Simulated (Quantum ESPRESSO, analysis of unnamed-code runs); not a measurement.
**Vibrations at H_C in SiC (F-43m) from displaced atoms (Quantum ESPRESSO)**

Aim: the highest vibrational modes at H_C in SiC (F-43m), charge 0, from forces under small displacements. Model: a cell of 32 host atoms with 1 C taken out and 1 H put in.

Method: Quantum ESPRESSO plane-wave DFT, PBE, GBRV 1.5 PBE potentials; relaxation and finite-displacement force constants of a defect supercell, in Quantum ESPRESSO 7.5.

## Step 1: Set-up

The cell holds 32 atoms: 16 Si, 15 C and 1 H. Cell: a = 7.583 Å, b = 7.583 Å, c = 7.583 Å, α = 109.5°, β = 109.5°, γ = 109.5°. It derives from SiC. Nearest the centre at fractional (0.500, 0.250, 0.500): H26 at 0.06 Å, Si15 at 1.79 Å, Si10 at 1.92 Å, Si6 at 1.97 Å, Si9 at 2.01 Å, C17 at 3.08 Å, C25 at 3.08 Å, C22 at 3.09 Å.

The host's cell was relaxed beforehand at this level; the supercell's shortest repeat is 7.6 Å, and it is sampled at the zone centre.

## Step 2: Relaxation

Harmonic modes want a structure without forces; the start is slightly displaced and has no symmetry.

pw.in

```
&CONTROL
  calculation = 'relax'
  prefix = 'pwscf'
  outdir = './tmp'
  pseudo_dir = './pseudo'
  tprnfor = .true.
  disk_io = 'low'
  nstep = 90
  forc_conv_thr = 0.00047
  etot_conv_thr = 0.0001
/
&SYSTEM
  ibrav = 0
  nat = 32
  ntyp = 3
  ecutwfc = 45
  ecutrho = 360
  nbnd = 71
  occupations = 'smearing'
  smearing = 'fd'
  degauss = 0.00073499
  nspin = 2
  starting_magnetization(1) = 0.125
  starting_magnetization(2) = 0.125
  starting_magnetization(3) = 0.5
  tot_magnetization = 1
  nosym = .true.
/
&ELECTRONS
  conv_thr = 3d-08
  electron_maxstep = 100
  mixing_beta = 0.3
/
&IONS
  ion_dynamics = 'bfgs'
/
ATOMIC_SPECIES
Si    28.0850 si_pbe_v1.uspp.F.UPF
C     12.0110 c_pbe_v1.2.uspp.F.UPF
H      1.0080 h_pbe_v1.4.uspp.F.UPF
CELL_PARAMETERS angstrom
  -4.3782014354    4.3782014354   -4.3782014354
   4.3782014354    4.3782014354    4.3782014354
   4.3782014354   -4.3782014354   -4.3782014354
ATOMIC_POSITIONS crystal
Si     0.0009813677    0.0005138680    0.0004717143
Si     0.0009198568    0.2476955218    0.7501731100
Si     0.0031389975    0.5023988598    0.5009461935
Si     0.0002277563    0.7497762217    0.2483257476
Si     0.2484561876   -0.0014133437    0.7502306873
Si     0.2424061387    0.2444419698    0.5098749364
Si     0.2509459317    0.4945341246    0.2498980957
Si     0.2473641388    0.7474261047   -0.0008674033
Si     0.5199553584   -0.0002584953    0.5228990503
Si     0.4986140719    0.2449705902    0.2444154989
Si     0.5008578279    0.4965604214   -0.0009449371
Si     0.5032006864    0.7504317893    0.7499977687
Si     0.7525147146    0.0014592776    0.2509440156
Si     0.7500799684    0.2499978796   -0.0003006093
Si     0.7390136120    0.4901593530    0.7278686583
Si     0.7512676929    0.7488218416    0.4971452341
C      0.0021210025    0.0023279185    0.2475953651
C     -0.0008602391    0.2480732282   -0.0030423083
C      0.0012837936    0.5008464574    0.7497905565
C      0.0036216667    0.7536072521    0.5023004477
C      0.2489883243   -0.0004456778    0.0001299681
C      0.2493437277    0.2469739353    0.7483023876
C      0.2542290479    0.5035014136    0.5038068572
C      0.2545212456    0.7497469184    0.2520518313
C      0.4976800372   -0.0009600805    0.7470532680
H      0.5003542762    0.2531022198    0.5090617672
C      0.5033430754    0.5021812621    0.2503046277
C      0.5008108801    0.7500837821   -0.0003133306
C      0.7481113038   -0.0022463871    0.4996817824
C      0.7508788528    0.2512377455    0.2481213695
C      0.7517271657    0.5011035994    0.0005408487
C      0.7489913976    0.7517930767    0.7508029736
K_POINTS gamma
```

Command:

```console
OMP_NUM_THREADS=1 mpirun -n 4 pw.x -in pw.in > pw.out
```

What it wrote:

```text
[shortened: banners, details of potentials and solvers, and blank lines are left out]
     gamma-point specific algorithms are used
     bravais-lattice index     =            0
     lattice parameter (alat)  =      14.3303  a.u.
     unit-cell volume          =    2265.3943 (a.u.)^3
     number of atoms/cell      =           32
     number of atomic types    =            3
     number of electrons       =       125.00 (up:  63.00, down:  62.00)
     number of Kohn-Sham states=           71
     kinetic-energy cutoff     =      45.0000  Ry
     charge density cutoff     =     360.0000  Ry
     scf convergence threshold =      3.0E-08
     mixing beta               =       0.3000
     number of iterations used =            8  plain     mixing
     energy convergence thresh.=      1.0E-04
     force convergence thresh. =      4.7E-04
     Exchange-correlation=  SLA  PW   PBX  PBC
                           (   1   4   3   4   0   0   0)
     nstep                     =           90
     crystal axes: (cart. coord. in units of alat)
               a(1) = (  -0.577350   0.577350  -0.577350 )
               a(2) = (   0.577350   0.577350   0.577350 )
               a(3) = (   0.577350  -0.577350  -0.577350 )
     PseudoPot. # 1 for Si read from file:
     si_pbe_v1.uspp.F.UPF
     Pseudo is Ultrasoft + core correction, Zval =  4.0
[...]
PseudoPot. # 2 for C  read from file:
     c_pbe_v1.2.uspp.F.UPF
     Pseudo is Ultrasoft + core correction, Zval =  4.0
     PseudoPot. # 3 for H  read from file:
     h_pbe_v1.4.uspp.F.UPF
     Pseudo is Ultrasoft, Zval =  1.0
     atomic species   valence    mass     pseudopotential
     Si                4.00    28.08500     Si( 1.00)
     C                 4.00    12.01100     C ( 1.00)
     H                 1.00     1.00800     H ( 1.00)
     Starting magnetic structure
     atomic species   magnetization
     Si              0.125
     C               0.125
     H               0.500
     No symmetry found
     site n.     atom                  positions (alat units)
         1        Si     tau(   1) = (   0.0000024   0.0005909  -0.0005423  )
         2        Si     tau(   2) = (   0.5755886  -0.2895745  -0.2906367  )
         3        Si     tau(   3) = (   0.5774692   0.0026510  -0.0009736  )
         4        Si     tau(   4) = (   0.5761229   0.2896441   0.2893811  )
[...]
number of k points=     1  Fermi-Dirac smearing, width (Ry)=  0.0007
                       cart. coord. in units 2pi/alat
        k(    1) = (   0.0000000   0.0000000   0.0000000), wk =   1.0000000
     Dense  grid:   130467 G-vectors     FFT dimensions: (  90,  90,  90)
     Smooth grid:    46148 G-vectors     FFT dimensions: (  64,  64,  64)
     Generating pointlists ...
     new r_m :   0.0958 (alat units)  1.3726 (a.u.) for type    1
     new r_m :   0.0960 (alat units)  1.3757 (a.u.) for type    2
     new r_m :   0.0958 (alat units)  1.3726 (a.u.) for type    3
     starting charge     124.9886, renormalised to     125.0000
     Self-consistent Calculation
     iteration #  1     ecut=    45.00 Ry     beta= 0.30
     total energy              =    -326.07875811 Ry
     estimated scf accuracy    <       7.29956242 Ry
     total magnetization       =     1.00 Bohr mag/cell
     absolute magnetization    =     1.18 Bohr mag/cell
     iteration #  2     ecut=    45.00 Ry     beta= 0.30
     total energy              =    -326.55500894 Ry
     estimated scf accuracy    <       1.50348441 Ry
     total magnetization       =     1.00 Bohr mag/cell
[...]
c_bands:  1 eigenvalues not converged
[...]
[... 214 further cycles ...]
[...]
iteration #  6     ecut=    45.00 Ry     beta= 0.30
     total energy              =    -327.13416523 Ry
     estimated scf accuracy    <          5.4E-10 Ry
     total magnetization       =     1.00 Bohr mag/cell
     absolute magnetization    =     1.25 Bohr mag/cell
     iteration #  7     ecut=    45.00 Ry     beta= 0.30
     Magnetic moment per site  (integrated on atomic sphere of radius R)
     atom   1 (R=0.087)  charge=  0.5030  magn=  0.0037
     atom   2 (R=0.087)  charge=  0.5017  magn=  0.0040
     atom   3 (R=0.087)  charge=  0.5019  magn=  0.0040
     atom   4 (R=0.087)  charge=  0.5029  magn=  0.0037
[...]
End of self-consistent calculation
 ------ SPIN UP ------------
          k = 0.0000 0.0000 0.0000 (  5769 PWs)   bands (ev):
    -6.3196  -3.7935  -3.7150  -3.5611  -3.5184  -3.4760  -3.4155  -3.3398
    -3.2604  -3.2413  -3.2042  -3.1857  -1.9609  -1.5548  -1.4455   1.0441
     1.2838   1.2858   1.3846   2.4656   2.4699   2.6702   2.9997   3.0281
     3.1038   3.1371   3.1816   3.4220   3.5083   3.5749   4.1212   4.1806
[...]
------ SPIN DOWN ----------
          k = 0.0000 0.0000 0.0000 (  5769 PWs)   bands (ev):
    -6.2758  -3.7791  -3.6946  -3.5199  -3.4912  -3.4410  -3.3906  -3.2998
    -3.2343  -3.2089  -3.1570  -3.1558  -1.9421  -1.5438  -1.4042   1.0903
     1.3167   1.3249   1.4317   2.4742   2.4848   2.6836   3.0985   3.1113
     3.1414   3.1923   3.2091   3.4868   3.5855   3.6088   4.1327   4.2175
[...]
the spin up/dw Fermi energies are    10.6926   10.4214 ev
!    total energy              =    -327.13416523 Ry
     estimated scf accuracy    <          2.2E-10 Ry
     smearing contrib. (-TS)   =      -0.00000004 Ry
     internal energy E=F+TS    =    -327.13416519 Ry
     The total energy is F=E-TS. E is the sum of the following terms:
     one-electron contribution =      71.33038895 Ry
     hartree contribution      =      42.42046993 Ry
     xc contribution           =    -126.79524984 Ry
     ewald contribution        =    -314.08977423 Ry
     total magnetization       =     1.00 Bohr mag/cell
     absolute magnetization    =     1.25 Bohr mag/cell
     convergence has been achieved in   7 iterations
     Forces acting on atoms (cartesian axes, Ry/au):
     atom    1 type  1   force =    -0.00007179   -0.00000243    0.00008810
     atom    2 type  1   force =    -0.00000009   -0.00017079   -0.00023715
     atom    3 type  1   force =     0.00005746    0.00028351    0.00006478
     atom    4 type  1   force =    -0.00006339   -0.00014347   -0.00004273
[...]
Total force =     0.001425     Total SCF correction =     0.000012
     Energy error            =      3.4E-06 Ry
     Gradient error          =      6.2E-04 Ry/Bohr
     number of scf cycles    =  25
     number of bfgs steps    =  24
     energy             old  =    -327.1341618608 Ry
     energy             new  =    -327.1341652299 Ry
     CASE: energy            _new < energy            _old
     new trust radius        =       0.0052617220 bohr
     new conv_thr            =       0.0000000003 Ry
ATOMIC_POSITIONS (crystal)
Si               0.0019485805        0.0000494541        0.0032103936
Si              -0.0024868481        0.2525108088        0.7512780020
Si              -0.0011527714        0.5010351928        0.5038618167
Si               0.0010346150        0.7520215314        0.2504496436
[...]
Generating pointlists ...
     Self-consistent Calculation
     iteration #  1     ecut=    45.00 Ry     beta= 0.30
     total energy              =    -327.13416850 Ry
     estimated scf accuracy    <       0.00000205 Ry
     total magnetization       =     1.00 Bohr mag/cell
     absolute magnetization    =     1.25 Bohr mag/cell
     iteration #  2     ecut=    45.00 Ry     beta= 0.30
     total energy              =    -327.13416849 Ry
     estimated scf accuracy    <       0.00000059 Ry
     total magnetization       =     1.00 Bohr mag/cell
[...]
iteration #  6     ecut=    45.00 Ry     beta= 0.30
     total energy              =    -327.13416856 Ry
     estimated scf accuracy    <          5.7E-10 Ry
     total magnetization       =     1.00 Bohr mag/cell
     absolute magnetization    =     1.25 Bohr mag/cell
     iteration #  7     ecut=    45.00 Ry     beta= 0.30
     Magnetic moment per site  (integrated on atomic sphere of radius R)
     atom   1 (R=0.087)  charge=  0.5030  magn=  0.0037
     atom   2 (R=0.087)  charge=  0.5017  magn=  0.0040
     atom   3 (R=0.087)  charge=  0.5019  magn=  0.0040
     atom   4 (R=0.087)  charge=  0.5029  magn=  0.0037
[...]
End of self-consistent calculation
 ------ SPIN UP ------------
          k = 0.0000 0.0000 0.0000 (  5769 PWs)   bands (ev):
    -6.3195  -3.7934  -3.7147  -3.5614  -3.5183  -3.4764  -3.4155  -3.3399
    -3.2603  -3.2408  -3.2034  -3.1858  -1.9605  -1.5548  -1.4453   1.0438
     1.2838   1.2859   1.3847   2.4657   2.4702   2.6702   2.9996   3.0285
     3.1042   3.1372   3.1816   3.4219   3.5085   3.5747   4.1212   4.1807
[...]
------ SPIN DOWN ----------
          k = 0.0000 0.0000 0.0000 (  5769 PWs)   bands (ev):
    -6.2758  -3.7790  -3.6943  -3.5201  -3.4911  -3.4414  -3.3906  -3.2998
    -3.2341  -3.2085  -3.1567  -3.1555  -1.9417  -1.5439  -1.4040   1.0901
     1.3167   1.3250   1.4318   2.4743   2.4851   2.6836   3.0986   3.1114
     3.1419   3.1923   3.2090   3.4868   3.5856   3.6087   4.1327   4.2176
[...]
the spin up/dw Fermi energies are    10.6926   10.4218 ev
!    total energy              =    -327.13416856 Ry
     estimated scf accuracy    <          2.4E-10 Ry
     smearing contrib. (-TS)   =      -0.00000004 Ry
     internal energy E=F+TS    =    -327.13416853 Ry
     The total energy is F=E-TS. E is the sum of the following terms:
     one-electron contribution =      71.33055624 Ry
     hartree contribution      =      42.42057627 Ry
     xc contribution           =    -126.79499114 Ry
     ewald contribution        =    -314.09030990 Ry
     total magnetization       =     1.00 Bohr mag/cell
     absolute magnetization    =     1.25 Bohr mag/cell
     convergence has been achieved in   7 iterations
     Forces acting on atoms (cartesian axes, Ry/au):
     atom    1 type  1   force =    -0.00005513    0.00001077    0.00023063
     atom    2 type  1   force =    -0.00003494   -0.00016113   -0.00028336
     atom    3 type  1   force =     0.00011837    0.00023768    0.00017197
     atom    4 type  1   force =     0.00002643   -0.00015830   -0.00014249
[...]
Total force =     0.001386     Total SCF correction =     0.000010
     Energy error            =      3.3E-06 Ry
     Gradient error          =      4.5E-04 Ry/Bohr
     bfgs converged in  26 scf cycles and  25 bfgs steps
     (criteria: energy <  1.0E-04 Ry, force <  4.7E-04 Ry/Bohr)
     End of BFGS Geometry Optimization
     Final energy             =    -327.1341685633 Ry
Begin final coordinates
ATOMIC_POSITIONS (crystal)
Si               0.0019485805        0.0000494541        0.0032103936
Si              -0.0024868481        0.2525108088        0.7512780020
Si              -0.0011527714        0.5010351928        0.5038618167
Si               0.0010346150        0.7520215314        0.2504496436
[...]
End final coordinates
   JOB DONE.
```

The job ended after 4.8 min (4 MPI ranks of Arm Neoverse V1, shared host; peak memory 0.87 GiB; 19 min of CPU time).

[end of part 1 of 2]

[Logs are printed without paths, hosts, clocks, repeated set-up lines and the standing remarks that a program may print on its own settings, such as how far it seeks lower states.]

[Hosts, paths, dates, database ids (printed as entryN), source tags and the programs' standing remarks are cut or masked in the printed files.]
